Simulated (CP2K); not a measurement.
# Inner-shell spectrum of methoxyallene

Where do the core excitations of methoxyallene lie (O K edge), and which settings decide that?

Calculated with CP2K 2026.2; linear-response TDDFT with core-valence separation, all-electron GAPW.

**1. The starting structure**

Bond lengths: C1–C2 1.298 Å, C2–C3 1.297 Å, C3–O4 1.370 Å, O4–C5 1.426 Å, C1–H6 1.084 Å, C1–H7 1.084 Å, C3–H8 1.081 Å, C5–H9 1.094 Å, C5–H10 1.095 Å, C5–H11 1.095 Å. Angles: C1–C2–C3 179.5°, C2–C1–H6 120.6°, C2–C1–H7 120.6°, H6–C1–H7 118.7°, C2–C3–O4 124.1°, C2–C3–H8 123.9°, O4–C3–H8 111.9°, C3–O4–C5 116.9°, O4–C5–H9 107.8°, O4–C5–H10 111.0°, O4–C5–H11 111.0°, H9–C5–H10 107.9°, H9–C5–H11 107.9°, H10–C5–H11 111.0°.

**2. Geometry**

The start structure is a rough guess, built from the bonding pattern.

Input file run.inp:

```
&GLOBAL
  PROJECT mol
  RUN_TYPE GEO_OPT
  PRINT_LEVEL LOW
  PREFERRED_DIAG_LIBRARY SCALAPACK
&END GLOBAL
&MOTION
  &GEO_OPT
    OPTIMIZER BFGS
    MAX_ITER 60
    MAX_FORCE 6.0E-4
    MAX_DR 6.0E-3
    RMS_DR 3.0E-3
  &END GEO_OPT
&END MOTION
&FORCE_EVAL
  &DFT
    BASIS_SET_FILE_NAME BASIS_MOLOPT_UZH
    POTENTIAL_FILE_NAME POTENTIAL_UZH
    CHARGE 0
    &MGRID
      CUTOFF 320
      REL_CUTOFF 40
    &END MGRID
    &SCF
      EPS_SCF 1.0E-6
      MAX_SCF 60
    &END SCF
    &XC
      &XC_FUNCTIONAL PBE
      &END XC_FUNCTIONAL
    &END XC
  &END DFT
  &SUBSYS
    &CELL
      ABC 13 13 13
      PERIODIC XYZ
    &END CELL
    &TOPOLOGY
      &CENTER_COORDINATES
      &END CENTER_COORDINATES
    &END TOPOLOGY
    &COORD
      C     1.957100    0.471000    0.294500
      C     0.998900   -0.395900    0.167400
      C     0.049500   -1.269900    0.042000
      O    -1.265400   -0.951300   -0.173000
      C    -1.586300    0.434900   -0.260700
      H     2.222300    0.861900    1.270000
      H     2.511400    0.812300   -0.572100
      H     0.202300   -2.339000    0.094700
      H    -2.663700    0.518900   -0.432000
      H    -1.352900    0.952600    0.675800
      H    -1.073200    0.904600   -1.106500
    &END COORD
    &KIND C
      BASIS_SET TZV2P-MOLOPT-PBE-GTH-q4
      POTENTIAL GTH-PBE-q4
    &END KIND
    &KIND O
      BASIS_SET TZV2P-MOLOPT-PBE-GTH-q6
      POTENTIAL GTH-PBE-q6
    &END KIND
    &KIND H
      BASIS_SET TZV2P-MOLOPT-PBE-GTH-q1
      POTENTIAL GTH-PBE-q1
    &END KIND
  &END SUBSYS
&END FORCE_EVAL
```

Started as:

```console
$ OMP_NUM_THREADS=2 cp2k.psmp -i run.inp -o run.out
```

Numbers of over 12 decimals in the logs are rounded to 6 here.

What it wrote:

```text
 [... set-up and first SCF ...]
    16 DIIS/Diag.  0.41E-06    1.5     0.00000081       -42.2568698444 -1.42E-11
  *** SCF run converged in    16 steps ***
  Electronic density on regular grids:        -27.9999999710        0.0000000290
  Core density on regular grids:               27.9999999982       -0.0000000018
  Total charge density on r-space grids:        0.0000000272
  Total charge density g-space grids:           0.0000000272
  Overlap energy of the core charge distribution:               5.98771e-06
[...]
Total charge density on r-space grids:        0.0000000564
  Total charge density g-space grids:           0.0000000564
  Overlap energy of the core charge distribution:               4.32376e-06
  Self energy of the core charge distribution:               -103.306353
  Core Hamiltonian energy:                                     31.408091
  Hartree energy:                                              42.171586
  Exchange-correlation energy:                                -12.532686
  Total energy:                                               -42.259358
 ENERGY| Total FORCE_EVAL ( QS ) energy [hartree]            -42.259358
```

It took 5.3 min on 2 threads of Arm Neoverse V1, shared host; peak memory 1.2 GiB; 9 min of CPU time.

The optimisation converged. Bond lengths (Å): C1–C2 1.312, C2–C3 1.319, C3–O4 1.380, O4–C5 1.436, C–H 1.091 to 1.101.

**3. O K edge, PBEh(45%), aug-cc-pVDZ**

One atom of each bonding pattern is excited: O4 (bonded to 2 C).

Input file run.inp:

```
&GLOBAL
  PROJECT mol
  RUN_TYPE ENERGY
  PRINT_LEVEL LOW
  PREFERRED_DIAG_LIBRARY SCALAPACK
&END GLOBAL
&FORCE_EVAL
  &DFT
    BASIS_SET_FILE_NAME EMSL_BASIS_SETS
    POTENTIAL_FILE_NAME POTENTIAL
    AUTO_BASIS RI_XAS MEDIUM
    CHARGE 0
    &MGRID
      CUTOFF 300
      REL_CUTOFF 50
      NGRIDS 5
    &END MGRID
    &QS
      METHOD GAPW
    &END QS
    &POISSON
      PERIODIC NONE
      PSOLVER WAVELET
    &END POISSON
    &SCF
      SCF_GUESS ATOMIC
      EPS_SCF 1.0E-07
      MAX_SCF 60
    &END SCF
    &XC
      &XC_FUNCTIONAL
        &HYB_GGA_XC_PBEH
          _BETA 0.45
        &END HYB_GGA_XC_PBEH
      &END XC_FUNCTIONAL
      &HF
        FRACTION 0.45
        &MEMORY
          MAX_MEMORY 4800
        &END MEMORY
      &END HF
    &END XC
    &XAS_TDP
      &DONOR_STATES
        DEFINE_EXCITED BY_INDEX
        ATOM_LIST 4
        STATE_TYPES 1s
        N_SEARCH 5
        LOCALIZE
      &END DONOR_STATES
      TAMM_DANCOFF T
      N_EXCITED 30
      GRID O 150 200
      &KERNEL
        RI_REGION 3
        &XC_FUNCTIONAL
          &HYB_GGA_XC_PBEH
            _BETA 0.45
          &END HYB_GGA_XC_PBEH
        &END XC_FUNCTIONAL
        &EXACT_EXCHANGE
          FRACTION 0.45
        &END EXACT_EXCHANGE
      &END KERNEL
    &END XAS_TDP
    &LOCALIZE
    &END LOCALIZE
  &END DFT
  &SUBSYS
    &CELL
      ABC 14 14 14
      PERIODIC NONE
    &END CELL
    &TOPOLOGY
      &CENTER_COORDINATES
      &END CENTER_COORDINATES
    &END TOPOLOGY
    &COORD
      C     2.012023    0.458233    0.299741
      C     0.997738   -0.363776    0.166750
      C     0.016754   -1.235857    0.038462
      O    -1.319109   -0.964098   -0.175212
      C    -1.635199    0.433524   -0.267188
      H     2.315629    0.844518    1.277887
      H     2.600097    0.793079   -0.560365
      H     0.190769   -2.310997    0.096184
      H    -2.715091    0.488938   -0.438574
      H    -1.370833    0.955230    0.666168
      H    -1.092779    0.901205   -1.103853
    &END COORD
    &KIND C
      BASIS_SET aug-cc-pVDZ
      POTENTIAL ALL
    &END KIND
    &KIND O
      BASIS_SET aug-cc-pVDZ
      POTENTIAL ALL
    &END KIND
    &KIND H
      BASIS_SET aug-cc-pVDZ
      POTENTIAL ALL
    &END KIND
  &END SUBSYS
&END FORCE_EVAL
```

What it wrote:

```text
[banner, memory and clock lines left out]
 [... set-up lines ...]
 [... banner ...]
 TOTAL NUMBERS AND MAXIMUM NUMBERS
  Total number of            - Atomic kinds:                                   3
                             - Atoms:                                         11
                             - Shell sets:                                    70
                             - Shells:                                        75
                             - Primitive Cartesian functions:                127
                             - Cartesian basis functions:                    179
                             - Spherical basis functions:                    169
  Maximum angular momentum of the orbital basis functions:                     2
 SCF PARAMETERS         Density guess:                                    ATOMIC
                        max_scf:                                              60
                        max_scf_history:                                       0
                        max_diis:                                              4
                        eps_scf:                                        1.00E-07
                        eps_scf_history:                                0.00E+00
                        eps_diis:                                       1.00E-01
                        eps_eigval:                                     1.00E-05
                        level_shift [a.u.]:                             0.000000
                        Mixing method:                           DIRECT_P_MIXING
                        No outer SCF
 Extrapolation method: initial_guess
 Number of electrons:                                                         38
 Number of occupied orbitals:                                                 19
 Number of molecular orbitals:                                                19
 Number of orbital functions:                                                169
 Number of independent orbital functions:                                    169
 SCF WAVEFUNCTION OPTIMIZATION
  Step     Update method      Time    Convergence         Total energy    Change
     1 P_Mix/Diag. 0.40E+00   12.5     0.53350637      -232.0887641650 -2.32E+02
     2 P_Mix/Diag. 0.40E+00    3.6     0.32165791      -231.4568636303  6.32E-01
     3 P_Mix/Diag. 0.40E+00    3.7     0.21088673      -231.1854031135  2.71E-01
     4 P_Mix/Diag. 0.40E+00    3.6     0.14191859      -231.0639026128  1.22E-01
     5 P_Mix/Diag. 0.40E+00    3.6     0.09644686      -231.0064487866  5.75E-02
     6 DIIS/Diag.  0.41E-02    3.6     0.10269220      -230.9777200880  2.87E-02
     7 P_Mix/Diag. 0.40E+00    3.6     0.00149054      -230.9431979089  3.45E-02
     8 DIIS/Diag.  0.93E-04    3.6     0.00129146      -230.9431983096 -4.01E-07
     9 DIIS/Diag.  0.89E-04    3.5     0.00004172      -230.9431989845 -6.75E-07
    10 DIIS/Diag.  0.16E-03    3.6     0.00009253      -230.9431989574  2.71E-08
    11 DIIS/Diag.  0.39E-04    3.6     0.00012917      -230.9431989994 -4.20E-08
    12 DIIS/Diag.  0.32E-04    3.6     0.00005820      -230.9431990005 -1.13E-09
    13 DIIS/Diag.  0.18E-05    3.5     0.00000318      -230.9431990017 -1.21E-09
    14 DIIS/Diag.  0.12E-05    3.5     0.00000058      -230.9431990017 -2.96E-12
    15 DIIS/Diag.  0.39E-06    3.5     0.00000035      -230.9431990017 -5.12E-13
    16 DIIS/Diag.  0.54E-07    3.6     0.00000011      -230.9431990017 -2.84E-13
    17 DIIS/Diag.  0.30E-07    3.5     0.00000001      -230.9431990017  2.27E-13
  *** SCF run converged in    17 steps ***
  Electronic density on regular grids:        -28.6700975377        9.3299024623
  Core density on regular grids:               38.0000000000       -0.0000000000
  Hard and soft densities (Lebedev):         -188.7813696748     -179.4514668496
  Total Rho_soft + Rho1_hard - Rho1_soft      -38.0000003629
  Total charge density (r-space):              -0.0000003629
  Total Rho_soft + Rho0_soft (g-space):        -0.0000004294
  Overlap energy of the core charge distribution:               1.80799e-05
  Self energy of the core charge distribution:               -197.823950
  Core Hamiltonian energy:                                    -33.050406
  Hartree energy:                                              72.210102
  Exchange-correlation energy:                                 -7.645122
  Hartree-Fock Exchange energy:                               -13.942973
  GAPW| Exc from hard and soft atomic rho1:                   -10.587291
  GAPW| local Eh = 1 center integrals:                        -40.103576
  Total energy:                                              -230.943199
  !===========================================================================!
  !                              XAS TDP                                      !
  !    Starting TDDFPT driven X-rays absorption spectroscopy calculations     !
  !===========================================================================!
  # Create and initialize the XAS_TDP environment
 LOCALIZE| The spread relative to a set of orbitals is computed
 LOCALIZE| Orbitals to be localized: Those with index between          1 and        5
 LOCALIZE| Spread defined by the Berry phase operator
 LOCALIZE| Optimal unitary transformation generated by Jacobi algorithm
  XAS_TDP| Reference calculation: Restricted Closed-Shell Kohn-Sham
  XAS_TDP| Tamm-Dancoff Approximation (TDA): On
  XAS_TDP| Transition Dipole Representation: VELOCITY
  XAS_TDP| EPS_PGF_XAS: 1.0E-05 (= EPS_PGF_ORB)
  XAS_TDP| EPS_FILTER: 1.0E-10
  XAS_TDP| Radial Grid(s) Info: Kind,  na,  nr
                                   O, 150, 200
  XAS_TDP| RI Region's Radius:  3.00 Ang
  XAS_TDP| XC Kernel Functional(s) used for the kernel:
 [... set-up lines ...]
  XAS_TDP| Exact Exchange Kernel: Yes
  EXACT_EXCHANGE| Scale: 0.450
  EXACT_EXCHANGE| Potential : Coulomb
  EXACT_EXCHANGE| EPS_SCREENING: 1.0E-08
  XAS_TDP| Overlap matrix occupation:  1.00
  # Localizing core orbitals for better identification
    Spread Functional     sum_in -w_i ln(|z_in|^2)    sum_in w_i(1-|z_in|^2)
                          sum_in w_i(1-|z_in|^2)/n
    Initial Spread (Berry) :                 0.8573396854        0.8549900016
                                             0.1709980003
    Localization by iterative Jacobi rotation
    Localization  for spin   1 converged in      2 iterations
    Spread Functional     sum_in -w_i ln(|z_in|^2)    sum_in w_i(1-|z_in|^2)
                          sum_in w_i(1-|z_in|^2)/n
    Total Spread (Berry) :                   0.4472442424        0.4468532041
                                             0.0893706408
  # Diagonalize localized MOs wrt the KS matrix in the subspace of each excited
    atom for better donor state identification.
  # Assign the relevant subset of the    5  lowest energy MOs to excited atoms
                    Associated    Associated        Distance to   MO spread (Ang^2)
  Spin  MO index    atom index     atom kind    MO center (Ang)   -w_i ln(|z_ij|^2)
     1         1             4             O          1.170E-04           1.498E-02
  # Integrating the xc kernel on the atomic grids ...
      Excited atom, natoms in RI_REGION:
                 4                    8
  # Computing the RI 3-center Coulomb integrals ...
  # Computing the RI 3-center Exchange integrals for batch    1(/   1) of 1 atoms of kind: O
  # Start of calculations for donor state of type 1s for atom   4 of kind O
    The following localized MO(s) have been associated with the donor state(s)
    based on the overlap with the components of a minimal STO basis:
                                             Spin   MO index     overlap(sum)
                                                1          1          0.99628
    The next best overlap for spin 1 is 0.00000 for MO with index    1
    Mulliken population analysis retricted to the associated MO(s) yields:
                                                  Spin  MO index     charge
                                                     1         1      0.996
    Calculations done:
    First singlet XAS excitation energy (eV):                530.965154
  !===========================================================================!
  !     End of TDDFPT driven X-rays absorption spectroscopy calculations      !
  !===========================================================================!
 ENERGY| Total FORCE_EVAL ( QS ) energy [hartree]           -230.943199
```

The job ended after 76 s (2 threads; peak memory 2 GiB).

169 basis functions. The leading line of an atom is its first one with 35 % of the strongest within 2.5 eV of its lowest line over the strength cut. The first lines with a strength over 0.0015, states within 0.01 eV together:

```
              atom  energy (eV)  states  strength, one atom
O4 (bonded to 2 C)       530.97       1              0.0142
                         531.82       1              0.0124
                         532.33       1              0.0109
                         532.64       1              0.0232
                         534.32       1              0.0047
                         534.59       1              0.0094
                         535.25       1              0.0029
```

On this uncorrected scale the thresholds (GW2X ionisation energy less its shift, from the run below) lie at O4 533.9 eV; lines above them are discretised continuum.

Broadened with Gaussians of full width 0.5 eV, alike atoms added (oscillator strength per eV; rows of zeros left out):

```
E (eV)    sum
530.50  0.002
530.75  0.016
531.00  0.026
531.25  0.012
531.50  0.009
531.75  0.023
532.00  0.023
532.25  0.030
532.50  0.050
532.75  0.041
533.00  0.013
533.25  0.004
533.50  0.002
533.75  0.002
534.00  0.005
534.25  0.015
534.50  0.024
534.75  0.016
535.00  0.011
535.25  0.019
535.50  0.015
535.75  0.009
536.00  0.007
536.25  0.004
536.50  0.004
536.75  0.003
537.00  0.007
537.25  0.015
537.50  0.023
537.75  0.021
538.00  0.013
538.25  0.013
538.50  0.008
```

**4. GW2X correction, O K edge**

Changed: GW2X switched on. The orbitals of the earlier run with this functional and basis are copied in, so most of the SCF is skipped.

run.inp, as its differences from that of step 3:

```diff
@@ -25,3 +25,3 @@
     &SCF
-      SCF_GUESS ATOMIC
+      SCF_GUESS RESTART
       EPS_SCF 1.0E-07
@@ -64,2 +64,4 @@
       &END KERNEL
+      &GW2X
+      &END GW2X
     &END XAS_TDP
```

What it wrote:

```text
 [... SCF ...]
 Total energy:                                              -230.943199
 [...]
  # Start of calculations for donor state of type 1s for atom   4 of kind O
    The following localized MO(s) have been associated with the donor state(s)
    based on the overlap with the components of a minimal STO basis:
                                             Spin   MO index     overlap(sum)
                                                1          1          0.99628
    The next best overlap for spin 1 is 0.00000 for MO with index    1
    Mulliken population analysis retricted to the associated MO(s) yields:
                                                  Spin  MO index     charge
                                                     1         1      0.996
    - GW2X correction for donor MO with spin  1 and MO index    1:
                             iteration                convergence (eV)
                                     1                       16.914067
                                     2                        4.815015
                                     3                        0.132290
                                     4                        0.000082
      Final GW2X shift for this donor MO (eV):   4.646500
    Calculations done:
    First singlet XAS excitation energy (eV):                535.611653
    Ionization potentials for XPS (GW2X):                    538.590560
  !===========================================================================!
  !     End of TDDFPT driven X-rays absorption spectroscopy calculations      !
  !===========================================================================!
 ENERGY| Total FORCE_EVAL ( QS ) energy [hartree]           -229.752197
```

Run time: 21 s. Hardware: 2 threads; peak memory 1.9 GiB; 36 s of CPU time.

The closing ENERGY line (-229.752 Ha) differs from the SCF total energy (-230.943 Ha); it is printed after the GW2X step and isn't used here.

Against PBEh(45%) in aug-cc-pVDZ, the leading line moves by +4.64 eV, to 535.61 eV.

```
atom  GW2X shift (eV)  core ionisation energy (eV)  leading line (eV)  term value (eV)
  O4             4.65                       538.59             535.61             2.98
```

**5. Another functional, O K edge**

Changed: functional from PBEh(45%) to PBE.

run.inp, as its differences from that of step 3:

```diff
@@ -31,12 +31,5 @@
       &XC_FUNCTIONAL
-        &HYB_GGA_XC_PBEH
-          _BETA 0.45
-        &END HYB_GGA_XC_PBEH
+        &PBE
+        &END PBE
       &END XC_FUNCTIONAL
-      &HF
-        FRACTION 0.45
-        &MEMORY
-          MAX_MEMORY 4800
-        &END MEMORY
-      &END HF
     &END XC
@@ -56,9 +49,5 @@
         &XC_FUNCTIONAL
-          &HYB_GGA_XC_PBEH
-            _BETA 0.45
-          &END HYB_GGA_XC_PBEH
+          &PBE
+          &END PBE
         &END XC_FUNCTIONAL
-        &EXACT_EXCHANGE
-          FRACTION 0.45
-        &END EXACT_EXCHANGE
       &END KERNEL
```

What it wrote:

```text
 [... SCF ...]
 Total energy:                                              -230.913602
 [...]
  # Start of calculations for donor state of type 1s for atom   4 of kind O
    The following localized MO(s) have been associated with the donor state(s)
    based on the overlap with the components of a minimal STO basis:
                                             Spin   MO index     overlap(sum)
                                                1          1          0.99475
    The next best overlap for spin 1 is 0.00000 for MO with index    1
    Mulliken population analysis retricted to the associated MO(s) yields:
                                                  Spin  MO index     charge
                                                     1         1      0.995
    Calculations done:
    First singlet XAS excitation energy (eV):                510.532550
  !===========================================================================!
  !     End of TDDFPT driven X-rays absorption spectroscopy calculations      !
  !===========================================================================!
 ENERGY| Total FORCE_EVAL ( QS ) energy [hartree]           -230.913602
```

Elapsed: 62 s, on 2 threads; peak memory 1.4 GiB; 96 s of CPU time.

Against PBEh(45%) in aug-cc-pVDZ, the leading line moves by -20.44 eV, to 510.53 eV; the strength of O4's goes from 0.0142 to 0.0035, so the two may not be the same state. The next line of O4 over the strength cut lies 1.05 eV higher, against 0.85.

(Part 1 of 2 ends here.)

[Banner, clock and machine lines of the logs are left out without a mark of their own.]

[Logs are printed without paths, hosts, clocks, repeated set-up lines and the standing remarks that a program may print on its own settings, such as how far it seeks lower states.]

[Hosts, paths, dates, database ids (printed as entryN), source tags and the programs' standing remarks are cut or masked in the printed files.]
